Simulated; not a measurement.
# Does disorder add resistance in series? Ta(100) layers with 75 % Al

Two lengths of the disordered region are known. What area resistance does the third give?

**Method.** Plane waves with PAW datasets at their recommended cutoffs (420 eV for most), Fermi-Dirac smearing; ballistic transmission by layer matching. The area resistance is RA = A (h/2e²)(1/T − 1/N), with T the zone-mean transmission per spin and N the lead's channels, both averaged over a few energies near the Fermi level; for magnets each spin is taken apart, with h/e², and the two conduct in parallel. Lateral cell 2x2, PBE, a fresh random draw for each length.

Results; the value marked ? is to be predicted:

```
length (Å)  channels N  RA (fΩ m²)
      6.61       10.34        1.78
      13.2       10.34        2.63
      19.8       10.34           ?
```

**Estimate by hand.**

Ohm's law makes RA linear in the length: the slope is (2.63 − 1.78)/(13.2 − 6.61) = 0.129 fΩ m² per Å, or 129 µΩ cm. Then 2.63 + 0.129 × 6.61. Predicted: 3.48 fΩ m².

Check against the run:

3.95 fΩ m², so the prediction is 12 % too low. The three lengths together give 164 µΩ cm. The two increments are 0.85 and 1.3 fΩ m²; with one draw for each length, their difference can't be told from scatter.

Caveats: The scatterers repeat sideways with the small cell. The slope is a raw one; a model of isotropic scattering puts it 1.00 times the bulk value over these lengths. Atoms sit unrelaxed on the host's lattice, and the pair may not mix at random in practice. Spin-orbit coupling is left out, which matters for Ta.

Measured cost of this study's runs, whether or not they are used above (SCF and transmission, PBE, k-mesh 4×4×1, cutoff 420 eV), all on 4 threads of Arm Neoverse V1, shared host:

| formula | atoms | wall time |
| --- | --- | --- |
| Ta11Al3 | 56 | 12 min |
| Ta2Al | 72 | 26 min |
| Ta13Al9 | 88 | 36 min |

[Logs are printed without paths, hosts, clocks, repeated set-up lines and the standing remarks that a program may print on its own settings, such as how far it seeks lower states.]
